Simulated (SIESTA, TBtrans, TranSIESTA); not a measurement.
# Transport through Bi chain with one bond drawn out by 1.4 Å, part 3 of 4

How does Bi chain with one bond drawn out by 1.4 Å carry current as the voltage rises? The current runs along the third cell vector; the first and last atoms are layers of the leads.

SIESTA 5.4.2, TranSIESTA 5.4.2 and TBtrans 5.4.2; PBE, numerical atomic orbitals (SZP), PseudoDojo norm-conserving files converted to PSML; Green functions with half-infinite leads (the session's first sound run).

So far, transmission at the Fermi level: step 4 (T(E) at 0 V, case first run) 0.550. Also open channels of the lead: step 4 3.00.

**6. Transmission and current under bias, bias -0.3 V**

This step: PBE, numerical atomic orbitals (SZP), PseudoDojo norm-conserving files converted to PSML; open system by non-equilibrium Green functions (TBtrans 5.4.2).

The transmission is formed anew from the Hamiltonian under bias, and the current is its integral weighted by the difference of the leads' Fermi functions.

TBT.fdf reads:

```
TS.Voltage -0.3 eV
%block TBT.k
  1 0 0 0.0
  0 1 0 0.0
  0 0 1 0.0
%endblock TBT.k
%block TBT.Contour.line
  from -2.0125 eV to 2.0125 eV
  delta 0.025 eV
  method mid-rule
%endblock TBT.Contour.line
TBT.T.Bulk true
TBT.DOS.Gf true
TBT.T.Eig 3
TBT.Elecs.Eta 0.0001 eV
TBT.DOS.A true
TBT.Current.Orb true
%include DEV.fdf
```

Command:

```console
$ OMP_NUM_THREADS=1 mpirun -n 2 tbtrans TBT.fdf > main.tbt-0.3.out
```

Log:

```text
[set-up: chosen lines alone; mixer, timer, moment and ruler lines and repeats of a warning are left out throughout]
                           *  WELCOME TO TBtrans  *
reinit: Reading from file TBT.fdf
reinit: System Label: DEV
tbt: Number of transport k-points = 1
tbt: Electronic temperature (reference)             =  300.0000 K
tbt: Voltage                                        =   -0.3000 Volts
tbt:           >> Electrodes <<
tbt: >> Left
tbt:   Chemical shift                               =   -0.150000 eV
tbt:   Electronic temperature                       =  300.000000 K
tbt:   Electrode self-energy imaginary Eta          =  0.1000E-03 eV
tbt: >> Right
tbt:   Chemical shift                               =    0.150000 eV
tbt:   Electronic temperature                       =  300.000000 K
tbt:   Electrode self-energy imaginary Eta          =  0.1000E-03 eV
ts:              >> TBtrans contour <<
 Left principal cell is perfect!
 Right principal cell is perfect!
Region (4): [A]-device
  [ 4 -- 7 ]
  [ 1 -- 3 ]
  [ 4 -- 5 ]
  [ 8 -- 10 ]
  [ 6 -- 7 ]
Region (3): [TRI] device region
tbt: [memory] sum of electrode and sparse: 427.523 kB
tbt: Estimated file size of DEV.TBT.nc: 1.585 MB
[...]
Currents (ensure entire Fermi function window):
Left -> Right, V [V] / I [A]: -.300000     V / -.630073E-05 A
Left -> Right, V [V] / P [W]: -.300000     V / -.963689E-06 W
```

Wall time 1.4 s (2 MPI ranks of Arm Neoverse V2, shared host); peak memory 0.19 GiB.

This step gave:

- transmission at the Fermi level: 0.5437
- current: -1.26e-5 A, both spins

One spin; bias -0.3 V. Transmission against energy, zero at the mean Fermi level:

energy (eV), transmission and a bar from the least value:
```
   -2.000      0.169 
   -1.800      0.188 #
   -1.600      0.207 ###
   -1.400      0.225 ####
   -1.200      0.265 #######
   -1.000      0.305 ##########
   -0.800      0.350 #############
   -0.600      0.401 #################
   -0.400      0.455 ####################
   -0.200      0.504 ########################
    0.000      0.544 ###########################
    0.200      0.570 #############################
    0.400      0.585 ##############################
    0.600      0.591 ##############################
    0.675      0.591 ##############################
    0.800      0.590 ##############################
    1.000      0.584 #############################
    1.200      0.570 ############################
    1.400      0.543 ###########################
    1.600      0.478 ######################
    1.800      0.417 ##################
    2.000      0.419 ##################
```

The current is -12.6 μA for both spins, so I/V is 0.542 G0. TBtrans prints one spin, half of that. By hand: Landauer's sum over the window from -0.15 to 0.15 eV: T at five even points is 0.515, 0.530, 0.544, 0.555, 0.565, Simpson's rule gives a mean of 0.542, and I ≈ 77.48 µS × 0.542 × -0.3 V = -12.6 μA, with sharp Fermi edges.

**7. The open system under bias, bias -0.6 V**

This step: PBE, numerical atomic orbitals (SZP), PseudoDojo norm-conserving files converted to PSML; open system by non-equilibrium Green functions (TranSIESTA 5.4.2).

The bias moves on to -0.6 V from the last converged density.

DEV.fdf reads:

```
SystemLabel DEV
NumberOfAtoms 10
NumberOfSpecies 1
%block ChemicalSpeciesLabel
  1 83 Bi
%endblock ChemicalSpeciesLabel
LatticeConstant 1.0 Ang
%block LatticeVectors
  9.000000 0.000000 0.000000
  0.000000 9.000000 0.000000
  0.000000 0.000000 30.400000
%endblock LatticeVectors
AtomicCoordinatesFormat Ang
%block AtomicCoordinatesAndAtomicSpecies
  4.500000 4.500000 1.450000 1
  4.500000 4.500000 4.350000 1
  4.500000 4.500000 7.250000 1
  4.500000 4.500000 10.150000 1
  4.500000 4.500000 13.050000 1
  4.500000 4.500000 17.350000 1
  4.500000 4.500000 20.250000 1
  4.500000 4.500000 23.150000 1
  4.500000 4.500000 26.050000 1
  4.500000 4.500000 28.950000 1
%endblock AtomicCoordinatesAndAtomicSpecies
XC.Functional GGA
XC.Authors PBE
PAO.BasisSize SZP
PAO.EnergyShift 0.01 Ry
PAO.SplitNorm 0.15
Mesh.Cutoff 250 Ry
ElectronicTemperature 300 K
Spin non-polarized
MaxSCFIterations 120
SCF.MustConverge true
SCF.DM.Tolerance 0.002
SCF.H.Tolerance 0.03 eV
TS.SCF.DM.Tolerance 0.0001
TS.SCF.H.Tolerance 3.675e-04 Ry
SCF.Mixer.Method Pulay
SCF.Mixer.Weight 0.1
SCF.Mixer.History 4
WriteMullikenPop 1
%block kgrid.MonkhorstPack
  1 0 0 0.0
  0 1 0 0.0
  0 0 5 0.0
%endblock kgrid.MonkhorstPack
%block TS.Elecs
  Left
  Right
%endblock TS.Elecs
%block TS.Elec.Left
  HS ELEC.TSHS
  DM-init bulk
  chemical-potential Left
  semi-inf-direction -A3
  electrode-position 1
  bulk true
  Eta 0.0001 eV
  Out-of-core true
  tbt.Out-of-core false
%endblock TS.Elec.Left
%block TS.Elec.Right
  HS ELEC.TSHS
  DM-init bulk
  chemical-potential Right
  semi-inf-direction +A3
  electrode-position end -1
  bulk true
  Eta 0.0001 eV
  Out-of-core true
  tbt.Out-of-core false
%endblock TS.Elec.Right
%block TS.ChemPots
  Left
  Right
%endblock TS.ChemPots
%block TS.ChemPot.Left
  mu V/2
  contour.eq
    begin
      C-Left
      T-Left
    end
%endblock TS.ChemPot.Left
%block TS.Contour.C-Left
  part circle
  from -50.0 eV + V/2 to -10 kT + V/2
  points 25
  method g-legendre
%endblock TS.Contour.C-Left
%block TS.Contour.T-Left
  part tail
  from prev to inf
  points 10
  method g-fermi
%endblock TS.Contour.T-Left
%block TS.ChemPot.Right
  mu -V/2
  contour.eq
    begin
      C-Right
      T-Right
    end
%endblock TS.ChemPot.Right
%block TS.Contour.C-Right
  part circle
  from -50.0 eV - V/2 to -10 kT - V/2
  points 25
  method g-legendre
%endblock TS.Contour.C-Right
%block TS.Contour.T-Right
  part tail
  from prev to inf
  points 10
  method g-fermi
%endblock TS.Contour.T-Right
TS.Elecs.Neglect.Principal true
TS.Contours.Eq.Pole 2.5 eV
%block TS.Contours.nEq
  neq
%endblock TS.Contours.nEq
%block TS.Contour.nEq.neq
  part line
  from -|V|/2 - 5 kT to |V|/2 + 5 kT
  delta 0.02 eV
  method mid-rule
%endblock TS.Contour.nEq.neq
SaveElectrostaticPotential true
DM.UseSaveDM true
SolutionMethod transiesta
TS.Voltage -0.6 eV
TS.SCF.dQ.Converge false
TS.Contours.nEq.Eta 0.005 eV
```

Command:

```console
$ OMP_NUM_THREADS=1 mpirun -n 2 siesta DEV.fdf > main.scf-0.6.out
```

Log:

```text
[...]
initatomlists: Number of atoms, orbitals, and projectors:     10   140   180
siesta: k-grid: Number of k-points = 3
ts: Voltage                                         =   -0.6000 Volts
Attempting to read DM, EDM from TSDE file... Succeeded...
InitMesh: MESH = 90 x 90 x 300 = 2430000
[...]
iscf     Eharris(eV)        E_KS(eV)     FreeEng(eV)     dDmax    Ef(eV) dHmax(eV)
[...]
ts-scf:    6   -26188.154071   -26188.140619   -26188.140619  0.000736 -4.184085  0.018692
ts-q:    59.245    44.196     0.751    44.196     0.765 -0.432E-01
[...]
ts-q:    59.244    44.196     0.751    44.196     0.765 -0.437E-01
ts-scf:    9   -26188.133124   -26188.133060   -26188.133060  0.000039 -4.184085  0.002015
[...]
SCF Convergence by DM+H criterion
max |DM_out - DM_in|         :     0.0000393095
max |H_out - H_in|      (eV) :     0.0020146716
     Q(TS) - Q(dev)          :    -0.0436665788
SCF cycle converged after 9 iterations
Total charge                  [Q]  :    149.95633
Excess charge                [dQ]  : -4.36666E-02
siesta:         Total =  -22300.270838
siesta:         Fermi =      -4.184085
dhscf: Vacuum level (max, mean) =    0.341593   -0.053320 eV
Job completed
```

It took 12 s on 2 MPI ranks; peak memory 0.69 GiB.

Electrostatic, mean over the points within 1.5 Å of the atoms' projections. Potential energy less that at 0 V, bias -0.6 V against z:

z (Å), potential energy less that at 0 V, bias -0.6 V (eV) and a bar from the least value:
```
        0     -0.300 #
        1     -0.296 #
        2     -0.292 #
        3     -0.288 ##
        4     -0.285 ##
        5     -0.284 ##
        6     -0.286 ##
        7     -0.296 #
        8     -0.301 #
        9     -0.264 ###
       10     -0.245 ####
       11     -0.222 #####
       12     -0.270 ###
       13     -0.323 
       14     -0.255 ###
       15     -0.059 ############
       16      0.169 #######################
       17      0.312 ##############################
       18      0.299 #############################
       19      0.226 ##########################
       20      0.233 ##########################
       21      0.250 ###########################
       22      0.282 #############################
       23      0.297 #############################
       24      0.286 #############################
       25      0.283 #############################
       26      0.284 #############################
       27      0.288 #############################
       28      0.292 #############################
       29      0.296 #############################
       30      0.300 #############################
```

The open region is not held to a fixed charge; it ends 0.044 electron under neutrality, which can shift levels.

**8. Transmission and current under bias, bias -0.6 V**

This step: PBE, numerical atomic orbitals (SZP), PseudoDojo norm-conserving files converted to PSML; open system by non-equilibrium Green functions (TBtrans 5.4.2).

Edit TBT.fdf of step 6 so:

```diff
@@ -1,2 +1,2 @@
-TS.Voltage -0.3 eV
+TS.Voltage -0.6 eV
 %block TBT.k
```

Command:

```console
$ OMP_NUM_THREADS=1 mpirun -n 2 tbtrans TBT.fdf > main.tbt-0.6.out
```

Log:

```text
[set-up: chosen lines alone; mixer, timer, moment and ruler lines and repeats of a warning are left out throughout]
                           *  WELCOME TO TBtrans  *
reinit: Reading from file TBT.fdf
reinit: System Label: DEV
tbt: Number of transport k-points = 1
tbt: Electronic temperature (reference)             =  300.0000 K
tbt: Voltage                                        =   -0.6000 Volts
tbt:           >> Electrodes <<
tbt: >> Left
tbt:   Chemical shift                               =   -0.300000 eV
tbt:   Electronic temperature                       =  300.000000 K
[...]
tbt:   Chemical shift                               =    0.300000 eV
tbt:   Electronic temperature                       =  300.000000 K
tbt:   Electrode self-energy imaginary Eta          =  0.1000E-03 eV
ts:              >> TBtrans contour <<
 Left principal cell is perfect!
 Right principal cell is perfect!
Region (4): [A]-device
  [ 4 -- 7 ]
  [ 1 -- 3 ]
  [ 4 -- 5 ]
  [ 8 -- 10 ]
  [ 6 -- 7 ]
Region (3): [TRI] device region
tbt: [memory] sum of electrode and sparse: 427.523 kB
tbt: Estimated file size of DEV.TBT.nc: 1.585 MB
[...]
Currents (ensure entire Fermi function window):
Left -> Right, V [V] / I [A]: -.600000     V / -.121860E-04 A
Left -> Right, V [V] / P [W]: -.600000     V / -.378896E-05 W
```

Run time: 1.4 s. Hardware: 2 MPI ranks; peak memory 0.19 GiB.

One spin; bias -0.6 V. The transmission by energy, zero at the mean Fermi level:

| energy (eV) | transmission |
| --- | --- |
| -2.000 | 0.170 |
| -1.900 | 0.179 |
| -1.800 | 0.189 |
| -1.700 | 0.198 |
| -1.600 | 0.207 |
| -1.500 | 0.216 |
| -1.400 | 0.225 |
| -1.300 | 0.234 |
| -1.200 | 0.244 |
| -1.100 | 0.285 |
| -1.000 | 0.309 |
| -0.900 | 0.329 |
| -0.800 | 0.350 |
| -0.700 | 0.372 |
| -0.600 | 0.395 |
| -0.500 | 0.418 |
| -0.400 | 0.442 |
| -0.300 | 0.465 |
| -0.200 | 0.488 |
| -0.100 | 0.509 |
| 0.000 | 0.528 |
| 0.100 | 0.545 |
| 0.200 | 0.559 |
| 0.300 | 0.571 |
| 0.400 | 0.580 |
| 0.500 | 0.587 |
| 0.600 | 0.591 |
| 0.700 | 0.594 |
| 0.775 | 0.594 |
| 0.800 | 0.594 |
| 0.900 | 0.592 |
| 1.000 | 0.588 |
| 1.100 | 0.581 |
| 1.200 | 0.570 |
| 1.300 | 0.552 |
| 1.400 | 0.521 |
| 1.500 | 0.430 |
| 1.600 | 0.413 |
| 1.700 | 0.415 |
| 1.800 | 0.416 |
| 1.900 | 0.418 |
| 2.000 | 0.419 |

The current is -24.4 μA for both spins, so I/V is 0.524 G0. TBtrans prints one spin, half of that.

**9. Self-consistent junction under bias, bias -0.9 V**

This step: PBE, numerical atomic orbitals (SZP), PseudoDojo norm-conserving files converted to PSML; open system by non-equilibrium Green functions (TranSIESTA 5.4.2).

The bias moves on to -0.9 V from the last converged density.

Edit DEV.fdf of step 7 so:

```diff
@@ -132,3 +132,3 @@
 SolutionMethod transiesta
-TS.Voltage -0.6 eV
+TS.Voltage -0.9 eV
 TS.SCF.dQ.Converge false
```

Command:

```console
$ OMP_NUM_THREADS=1 mpirun -n 2 siesta DEV.fdf > main.scf-0.9.out
```

Log:

```text
[...]
initatomlists: Number of atoms, orbitals, and projectors:     10   140   180
siesta: k-grid: Number of k-points = 3
ts: Voltage                                         =   -0.9000 Volts
Attempting to read DM, EDM from TSDE file... Succeeded...
InitMesh: MESH = 90 x 90 x 300 = 2430000
[...]
iscf     Eharris(eV)        E_KS(eV)     FreeEng(eV)     dDmax    Ef(eV) dHmax(eV)
[...]
ts-scf:    6   -26188.089707   -26188.067340   -26188.067340  0.000969 -4.184085  0.018931
ts-q:    59.246    44.196     0.747    44.196     0.767 -0.439E-01
[...]
ts-q:    59.246    44.196     0.746    44.196     0.767 -0.445E-01
ts-scf:    9   -26188.062640   -26188.063054   -26188.063054  0.000093 -4.184085  0.001638
[...]
SCF Convergence by DM+H criterion
max |DM_out - DM_in|         :     0.0000934006
max |H_out - H_in|      (eV) :     0.0016382082
     Q(TS) - Q(dev)          :    -0.0444969059
SCF cycle converged after 9 iterations
Total charge                  [Q]  :    149.95550
Excess charge                [dQ]  : -4.44969E-02
siesta:         Total =  -22300.200833
siesta:         Fermi =      -4.184085
dhscf: Vacuum level (max, mean) =    0.492396   -0.054604 eV
Job completed
```

It took 13 s on 2 MPI ranks; peak memory 0.64 GiB.

Electrostatic, mean over the points within 1.5 Å of the atoms' projections. Table of potential energy less that at 0 V, bias -0.9 V by z:

| z (Å) | potential energy less that at 0 V, bias -0.9 V (eV) |
| --- | --- |
| 0 | -0.450 |
| 1 | -0.444 |
| 2 | -0.438 |
| 3 | -0.433 |
| 4 | -0.429 |
| 5 | -0.427 |
| 6 | -0.431 |
| 7 | -0.447 |
| 8 | -0.455 |
| 9 | -0.401 |
| 10 | -0.371 |
| 11 | -0.338 |
| 12 | -0.410 |
| 13 | -0.489 |
| 14 | -0.387 |
| 15 | -0.0942 |
| 16 | 0.252 |
| 17 | 0.472 |
| 18 | 0.453 |
| 19 | 0.342 |
| 20 | 0.354 |
| 21 | 0.378 |
| 22 | 0.423 |
| 23 | 0.445 |
| 24 | 0.430 |
| 25 | 0.426 |
| 26 | 0.428 |
| 27 | 0.432 |
| 28 | 0.438 |
| 29 | 0.444 |
| 30 | 0.451 |

The open region is not held to a fixed charge; it ends 0.044 electron under neutrality, which can shift levels.

**10. Comparing the runs**

The series side by side:

| bias (V) | excess charge of the open region (e) |
| --- | --- |
| -0.9 | -0.0445 |
| -0.6 | -0.0437 |
| -0.3 | -0.0429 |

The runs together. The potential energy less that at 0 V by z:

| z (Å) | -0.9 (eV) | -0.6 (eV) | -0.3 (eV) |
| --- | --- | --- | --- |
| 0 | -0.450 | -0.300 | -0.150 |
| 1 | -0.444 | -0.296 | -0.148 |
| 2 | -0.438 | -0.292 | -0.146 |
| 3 | -0.433 | -0.288 | -0.144 |
| 4 | -0.429 | -0.285 | -0.142 |
| 5 | -0.427 | -0.284 | -0.141 |
| 6 | -0.431 | -0.286 | -0.142 |
| 7 | -0.447 | -0.296 | -0.147 |
| 8 | -0.455 | -0.301 | -0.149 |
| 9 | -0.401 | -0.264 | -0.130 |
| 10 | -0.371 | -0.245 | -0.121 |
| 11 | -0.338 | -0.222 | -0.109 |
| 12 | -0.410 | -0.270 | -0.133 |
| 13 | -0.489 | -0.323 | -0.160 |
| 14 | -0.387 | -0.255 | -0.126 |
| 15 | -0.0942 | -0.0590 | -0.0267 |
| 16 | 0.252 | 0.169 | 0.0865 |
| 17 | 0.472 | 0.312 | 0.155 |
| 18 | 0.453 | 0.299 | 0.148 |
| 19 | 0.342 | 0.226 | 0.112 |
| 20 | 0.354 | 0.233 | 0.115 |
| 21 | 0.378 | 0.250 | 0.124 |
| 22 | 0.423 | 0.282 | 0.141 |
| 23 | 0.445 | 0.297 | 0.148 |
| 24 | 0.430 | 0.286 | 0.143 |
| 25 | 0.426 | 0.283 | 0.141 |
| 26 | 0.428 | 0.284 | 0.142 |
| 27 | 0.432 | 0.288 | 0.144 |
| 28 | 0.438 | 0.292 | 0.146 |
| 29 | 0.444 | 0.296 | 0.148 |
| 30 | 0.451 | 0.300 | 0.150 |

**11. Transmission and current under bias, bias -0.9 V**

This step: PBE, numerical atomic orbitals (SZP), PseudoDojo norm-conserving files converted to PSML; open system by non-equilibrium Green functions (TBtrans 5.4.2).

Edit TBT.fdf of step 8 so:

```diff
@@ -1,2 +1,2 @@
-TS.Voltage -0.6 eV
+TS.Voltage -0.9 eV
 %block TBT.k
```

Command:

```console
$ OMP_NUM_THREADS=1 mpirun -n 2 tbtrans TBT.fdf > main.tbt-0.9.out
```

Log:

```text
[set-up: chosen lines alone; mixer, timer, moment and ruler lines and repeats of a warning are left out throughout]
                           *  WELCOME TO TBtrans  *
reinit: Reading from file TBT.fdf
reinit: System Label: DEV
tbt: Number of transport k-points = 1
tbt: Electronic temperature (reference)             =  300.0000 K
tbt: Voltage                                        =   -0.9000 Volts
tbt:           >> Electrodes <<
tbt: >> Left
tbt:   Chemical shift                               =   -0.450000 eV
tbt:   Electronic temperature                       =  300.000000 K
[...]
tbt:   Chemical shift                               =    0.450000 eV
tbt:   Electronic temperature                       =  300.000000 K
tbt:   Electrode self-energy imaginary Eta          =  0.1000E-03 eV
ts:              >> TBtrans contour <<
 Left principal cell is perfect!
 Right principal cell is perfect!
Region (4): [A]-device
  [ 4 -- 7 ]
  [ 1 -- 3 ]
  [ 4 -- 5 ]
  [ 8 -- 10 ]
  [ 6 -- 7 ]
Region (3): [TRI] device region
tbt: [memory] sum of electrode and sparse: 427.523 kB
tbt: Estimated file size of DEV.TBT.nc: 1.585 MB
[...]
Currents (ensure entire Fermi function window):
Left -> Right, V [V] / I [A]: -.900000     V / -.175044E-04 A
Left -> Right, V [V] / P [W]: -.900000     V / -.832713E-05 W
```

It took 1.4 s on 2 MPI ranks; peak memory 0.19 GiB.

One spin; bias -0.9 V. Transmission against energy, zero at the mean Fermi level:

| energy (eV) | transmission |
| --- | --- |
| -2.000 | 0.171 |
| -1.900 | 0.180 |
| -1.800 | 0.189 |
| -1.700 | 0.199 |
| -1.600 | 0.208 |
| -1.500 | 0.217 |
| -1.400 | 0.226 |
| -1.300 | 0.235 |
| -1.200 | 0.244 |
| -1.100 | 0.252 |
| -1.000 | 0.261 |
| -0.900 | 0.336 |
| -0.800 | 0.352 |
| -0.700 | 0.369 |
| -0.600 | 0.387 |
| -0.500 | 0.405 |
| -0.400 | 0.425 |
| -0.300 | 0.445 |
| -0.200 | 0.465 |
| -0.100 | 0.485 |
| 0.000 | 0.505 |
| 0.100 | 0.524 |
| 0.200 | 0.542 |
| 0.300 | 0.558 |
| 0.400 | 0.571 |
| 0.500 | 0.582 |
| 0.600 | 0.591 |
| 0.700 | 0.596 |
| 0.800 | 0.599 |
| 0.825 | 0.599 |
| 0.900 | 0.598 |
| 1.000 | 0.593 |
| 1.100 | 0.582 |
| 1.200 | 0.559 |
| 1.300 | 0.509 |
| 1.400 | 0.407 |
| 1.500 | 0.410 |
| 1.600 | 0.412 |
| 1.700 | 0.414 |
| 1.800 | 0.416 |
| 1.900 | 0.417 |
| 2.000 | 0.418 |

The current is -35.0 μA for both spins, so I/V is 0.502 G0. TBtrans prints one spin, half of that.

**12. The series together**

Results by setting:

| bias (V) | current (A, both spins) |
| --- | --- |
| -0.9 | -3.50e-5 |
| -0.6 | -2.44e-5 |
| -0.3 | -1.26e-5 |

The runs together. Table of transmission by energy, zero at the mean Fermi level:

| energy (eV) | -0.9 | -0.6 | -0.3 |
| --- | --- | --- | --- |
| -2.000 | 0.171 | 0.170 | 0.169 |
| -1.900 | 0.180 | 0.179 | 0.179 |
| -1.800 | 0.189 | 0.189 | 0.188 |
| -1.700 | 0.199 | 0.198 | 0.197 |
| -1.600 | 0.208 | 0.207 | 0.207 |
| -1.500 | 0.217 | 0.216 | 0.216 |
| -1.400 | 0.226 | 0.225 | 0.225 |
| -1.300 | 0.235 | 0.234 | 0.234 |
| -1.200 | 0.244 | 0.244 | 0.265 |
| -1.100 | 0.252 | 0.285 | 0.285 |
| -1.000 | 0.261 | 0.309 | 0.305 |
| -0.900 | 0.336 | 0.329 | 0.327 |
| -0.800 | 0.352 | 0.350 | 0.350 |
| -0.700 | 0.369 | 0.372 | 0.375 |
| -0.600 | 0.387 | 0.395 | 0.401 |
| -0.500 | 0.405 | 0.418 | 0.428 |
| -0.400 | 0.425 | 0.442 | 0.455 |
| -0.300 | 0.445 | 0.465 | 0.481 |
| -0.200 | 0.465 | 0.488 | 0.504 |
| -0.100 | 0.485 | 0.509 | 0.526 |
| 0.000 | 0.505 | 0.528 | 0.544 |
| 0.100 | 0.524 | 0.545 | 0.559 |
| 0.200 | 0.542 | 0.559 | 0.570 |
| 0.300 | 0.558 | 0.571 | 0.579 |
| 0.400 | 0.571 | 0.580 | 0.585 |
| 0.500 | 0.582 | 0.587 | 0.589 |
| 0.600 | 0.591 | 0.591 | 0.591 |
| 0.675 | 0.595 | 0.593 | 0.591 |
| 0.700 | 0.596 | 0.594 | 0.591 |
| 0.775 | 0.599 | 0.594 | 0.590 |
| 0.800 | 0.599 | 0.594 | 0.590 |
| 0.825 | 0.599 | 0.594 | 0.589 |
| 0.900 | 0.598 | 0.592 | 0.588 |
| 1.000 | 0.593 | 0.588 | 0.584 |
| 1.100 | 0.582 | 0.581 | 0.578 |
| 1.200 | 0.559 | 0.570 | 0.570 |
| 1.300 | 0.509 | 0.552 | 0.559 |
| 1.400 | 0.407 | 0.521 | 0.543 |
| 1.500 | 0.410 | 0.430 | 0.519 |
| 1.600 | 0.412 | 0.413 | 0.478 |
| 1.700 | 0.414 | 0.415 | 0.415 |
| 1.800 | 0.416 | 0.416 | 0.417 |
| 1.900 | 0.417 | 0.418 | 0.418 |
| 2.000 | 0.418 | 0.419 | 0.419 |

**13. Current against voltage, case first run**

This step: PBE, numerical atomic orbitals (SZP), PseudoDojo norm-conserving files converted to PSML; open system by non-equilibrium Green functions (SIESTA post-processed).

The currents of all voltages are gathered, beside the estimate that a fixed zero-bias T(E) would give.

The current through one cell, both spins by bias:

| bias (V) | self-consistent (μA) | from the zero-bias transmission (μA) |
| --- | --- | --- |
| 0.000 | 0 | 0 |
| -0.300 | -12.6 | -12.7 |
| -0.600 | -24.4 | -25.3 |
| -0.900 | -35.0 | -37.5 |

(Part 3 of 4 ends here.)

[Logs are printed without paths, hosts, clocks, repeated set-up lines and the standing remarks that a program may print on its own settings, such as how far it seeks lower states.]

[Hosts, paths, dates, database ids (printed as entryN), source tags and the programs' standing remarks are cut or masked in the printed files.]

[The hand estimate by Mott's formula is printed only where it lies within 25 % of the full integral.]
